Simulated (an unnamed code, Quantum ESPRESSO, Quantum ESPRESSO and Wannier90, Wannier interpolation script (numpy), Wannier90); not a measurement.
# 1T CrI2 monolayer: intrinsic Hall effects, part 2 of 2

Wanted: a Wannier model of 1T CrI2 monolayer with spin–orbit coupling, checked against the run, and its Hall response.

Quantum ESPRESSO and Wannier90; PBE with U = 3.5 eV on Cr, plane waves, spinors with spin–orbit coupling; Wannier interpolation.

So far. Step 4 (The state with spin–orbit coupling): The run ends ferromagnetic, in the typed pattern.

## 11. Interpolation on dense meshes

Now the model is summed over the zone. Several meshes show the convergence; the finer ones use the symmetry of the state to skip equivalent points.

A script takes Wannier90's subspace and gauge as they are, with no iterations of its own, and reads the exact spin matrices. Pairs of states closer than 0.02 eV are damped in the spin and orbital sums (the key broadening serves the optics alone). Meshes are rounded to multiples of the Wannier mesh, and the results are averaged over the point group, which imposes its zeros and equalities. The cell holds 16.2 Å along the normal, vacuum included. Logs give S/cm of that cell; tables and results give the sheet's conductance, and components with a current or field along the normal have no meaning. The axis is that of the majority spin, which the programs print as a positive magnetization.

Contents of berry.in:

```
seed = w
model = wannier90
reduce_mesh = true
fermi_energy = -0.57089
temperature = 100
threads = 4
electrons = 20
moments = 0.000 0.000 3.934  0.000 -0.000 -0.110  0.000 -0.000 -0.110
meshes = 44 44 1  96 96 1  144 144 1
outer_window = -14.1 15.84
frozen_window = -14.1 2.43
broadening = 0.05
plane = -0.5 -0.5 -0.0  1 0 0  0 1 0
plane_points = 61
node_window = 0.2
node_mesh = 14
```

Launch:

```bash
> python berry.py berry.in
```

The job ended after 4.3 s (4 threads of Arm Neoverse V2, shared host; peak memory 0.14 GiB; 9.6 s of CPU time).

Counting electrons on the dense mesh moves the Fermi energy by +103 meV from the typed one; the mesh and smearing of the self-consistent run and the miss of the model all enter. All sums of the script use the moved value.

The model follows the run's bands within 1.5 eV of the Fermi energy to 18 meV r.m.s. and 74 meV at worst, inside the 50 and 400 meV that were set as limits.

On the meshes from coarse to fine the Hall conductance at 100 K reads -0.013, -0.013 and -0.013 e²/h. The value is small.

On the meshes from coarse to fine the spin Hall component z:xy at 100 K reads 0.015, 0.015 and 0.015 (hbar/e) e²/h. The value is small.

T = 100 K, mesh [144, 144, 1]. Anomalous Hall conductivity, xy against shift of the Fermi energy, zero at the neutral filling:

shift of the Fermi energy (eV), anomalous Hall conductivity, xy (e²/h) and a bar from the least value:
```
    -1.50      0.292 ##############################
    -1.40     -0.151 ####
    -1.35     -0.216 
    -1.25     -0.091 #######
    -1.20     -0.036 ###########
    -1.10      0.000 #############
    -1.00      0.000 #############
    -0.95      0.000 #############
    -0.85     -0.025 ###########
    -0.75     -0.016 ############
    -0.70     -0.066 #########
    -0.60     -0.104 #######
    -0.55     -0.126 #####
    -0.45     -0.156 ####
    -0.35     -0.165 ###
    -0.30     -0.163 ###
    -0.20     -0.144 ####
    -0.10     -0.097 #######
    -0.05     -0.062 #########
     0.00     -0.013 ############
     0.05      0.148 #####################
     0.10      0.232 ##########################
     0.20      0.026 ##############
     0.30      0.000 #############
     0.35      0.000 #############
     0.45      0.000 #############
     0.55      0.000 #############
     0.60      0.000 #############
     0.70      0.000 #############
     0.75      0.000 #############
     0.85      0.000 #############
     0.95      0.000 #############
     1.00      0.000 #############
     1.10      0.000 #############
     1.20      0.000 #############
     1.25      0.000 #############
     1.35      0.000 #############
     1.40      0.000 #############
     1.50      0.000 #############
```

T = 100 K, mesh [144, 144, 1]. The anomalous Nernst conductivity, xy by shift of the Fermi energy, zero at the neutral filling:

shift of the Fermi energy (eV), anomalous Nernst conductivity, xy (nA/K) and a bar from the least value:
```
    -1.50      0.170 ##############################
    -1.35     -0.019 ###################
    -1.20     -0.081 ###############
    -1.05      0.000 ####################
    -0.95      0.000 ####################
    -0.80     -0.023 ##################
    -0.65      0.031 ######################
    -0.50      0.028 #####################
    -0.35      0.000 ####################
    -0.20     -0.029 ##################
    -0.05     -0.076 ###############
     0.00     -0.162 ##########
     0.05     -0.326 
     0.20      0.075 ########################
     0.35      0.000 ####################
     0.50      0.000 ####################
     0.65      0.000 ####################
     0.80      0.000 ####################
     0.95      0.000 ####################
     1.05      0.000 ####################
     1.20      0.000 ####################
     1.35      0.000 ####################
     1.50      0.000 ####################
```

Bands and moments of 0 K. The anomalous Nernst conductivity, xy by T:

| T (K) | anomalous Nernst conductivity, xy (nA/K) |
| --- | --- |
| 50 | -0.057 |
| 100 | -0.162 |
| 150 | -0.271 |
| 200 | -0.365 |
| 300 | -0.49 |
| 400 | -0.541 |
| 500 | -0.553 |

T = 100 K, mesh [144, 144, 1]. Spin Hall conductivity, z:xy against shift of the Fermi energy, zero at the neutral filling:

```
shift of the Fermi energy (eV)  spin Hall conductivity, z:xy ((hbar/e) e²/h)
                         -1.50                                         0.546
                         -1.40                                         0.432
                         -1.30                                         0.164
                         -1.20                                         0.025
                         -1.10                                         0.006
                         -1.00                                         0.006
                         -0.90                                         0.008
                         -0.80                                         0.017
                         -0.65                                         0.056
                         -0.55                                         0.076
                         -0.45                                         0.091
                         -0.35                                         0.095
                         -0.25                                         0.089
                         -0.15                                         0.072
                         -0.05                                          0.04
                          0.00                                         0.015
                          0.05                                        -0.065
                          0.15                                        -0.041
                          0.25                                        -0.001
                          0.35                                        -0.002
                          0.45                                        -0.002
                          0.55                                        -0.002
                          0.65                                        -0.002
                          0.80                                        -0.002
                          0.90                                        -0.002
                          1.00                                        -0.002
                          1.10                                        -0.002
                          1.20                                        -0.002
                          1.30                                        -0.002
                          1.40                                        -0.002
                          1.50                                        -0.002
```

The orbital current is built from atom-centred L of all projected shells; its size, and at times its sign, hang on that choice and on the model.

T = 100 K, mesh [144, 144, 1]. Table of orbital Hall conductivity, z:xy by shift of the Fermi energy, zero at the neutral filling:

| shift of the Fermi energy (eV) | orbital Hall conductivity, z:xy ((hbar/e) e²/h) |
| --- | --- |
| -1.50 | 0.519 |
| -1.40 | -0.045 |
| -1.35 | -0.206 |
| -1.25 | -0.347 |
| -1.20 | -0.371 |
| -1.10 | -0.388 |
| -1.00 | -0.388 |
| -0.95 | -0.388 |
| -0.85 | -0.362 |
| -0.75 | -0.315 |
| -0.70 | -0.223 |
| -0.60 | -0.126 |
| -0.55 | -0.092 |
| -0.45 | -0.024 |
| -0.35 | 0.041 |
| -0.30 | 0.074 |
| -0.20 | 0.139 |
| -0.10 | 0.205 |
| -0.05 | 0.233 |
| 0.00 | 0.251 |
| 0.05 | 0.235 |
| 0.10 | 0.103 |
| 0.20 | -0.034 |
| 0.30 | -0.036 |
| 0.35 | -0.036 |
| 0.45 | -0.036 |
| 0.55 | -0.036 |
| 0.60 | -0.036 |
| 0.70 | -0.036 |
| 0.75 | -0.036 |
| 0.85 | -0.036 |
| 0.95 | -0.036 |
| 1.00 | -0.036 |
| 1.10 | -0.036 |
| 1.20 | -0.036 |
| 1.25 | -0.036 |
| 1.35 | -0.036 |
| 1.40 | -0.036 |
| 1.50 | -0.036 |

Sign(Ω) log10(1 + |Ω|/Å²), Ω along z of the filled states over k along [1.0, 0.0, 0.0] and k along [0.0, 1.0, 0.0].

Ten even steps from '_' (-1.09) to '@' (0.80), each cell a mean:
```
**++==========++==========++****++========++++++========++**
++++++========++++++========++++++========++******++========
==============++******++==================++######**++======
==============**##%%%%##++================++####%%####**====
==============++##%%@@@@##**++============++**########**++==
++==++++****++**##%%@@@@@@##**++++**++++++++++****####****++
====++**##%%%%######%%@@@@%%######%%%%##**++====++++++++++==
====++**##%%@@@@%%######%%%%####%%@@@@@@%%**++==============
======++**%%@@@@@@@@##==------++%%@@@@@@%%##++==============
==========**##%%@@@@##--________--##@@@@%%##**==========++==
++++========++**####**--__..**--__::++####**++========++++**
**++++========++**####++::__--**..__--**####**++========++++
==++==========**##%%@@@@##--________--##@@@@%%##**==========
==============++##%%@@@@@@%%++------==##@@@@@@@@%%**++======
==============++**%%@@@@@@%%####%%%%######%%@@@@%%##**++====
==++++++++++====++**##%%%%######%%@@@@%%######%%%%##**++====
++****####****++++++++++**++++**##@@@@@@%%##**++****++++==++
==++**########**++============++**##@@@@%%##++==============
====**####%%####++================++##%%%%##**==============
======++**######++==================++******++==============
========++******++========++++++========++++++========++++++
**++========++++++========++****++==========++==========++**
```
Columns: k along [1.0, 0.0, 0.0] from -0.5 to 0.5; rows upwards: k along [0.0, 1.0, 0.0] from -0.5 to 0.5.

## 12. Outcome

```
state                                                     : ferromagnetic
anomalous Hall conductivity at 100 K, σ_xy                : -0.013 e²/h
anomalous Nernst conductivity at 100 K, α_xy              : -0.163 nA/K
spin Hall conductivity z:xy (spin:current,field) at 100 K : 0.015 (hbar/e) e²/h
Wannier functions                                         : 28, miss along the path 18 meV r.m.s. near the Fermi energy
```

In words: At 100 K the intrinsic Hall conductivity of the sheet is -0.013 e²/h. The spin Hall conductivity z:xy is 0.015 (hbar/e) e²/h. A shift of the Fermi energy by ±0.1 eV moves the largest component between -0.097 and 0.232 e²/h, so doping, disorder or another functional can change it much. The curvature on the map reaches about 14 Å². In the results only the spin Hall component with the spin along the moments is given; where spin–orbit splittings are small, it also hangs on the damping of close pairs (0.02 eV here). Only the intrinsic part is computed; wherever there are carriers, scattering adds side-jump and skew parts of either sign. The typed magnetic state was kept; it was not shown to be the lowest, and a real sample may order otherwise.

[Logs and program files are shortened in this print: banners, set-up blocks, solver, clock and traceback lines can be left out without a mark of their own.]

[Logs are printed without paths, hosts, clocks, repeated set-up lines and the standing remarks that a program may print on its own settings, such as how far it seeks lower states.]

[Hosts, paths, dates, database ids (printed as entryN), source tags and the programs' standing remarks are cut or masked in the printed files.]

[Where a cell is said to come from a database of computed structures, the database is the Materials Project.]

[Lattice constants of own cells that a recipe calls measured were typed without a cited source.]

[This study's Quantum ESPRESSO runs used version 7.5.]
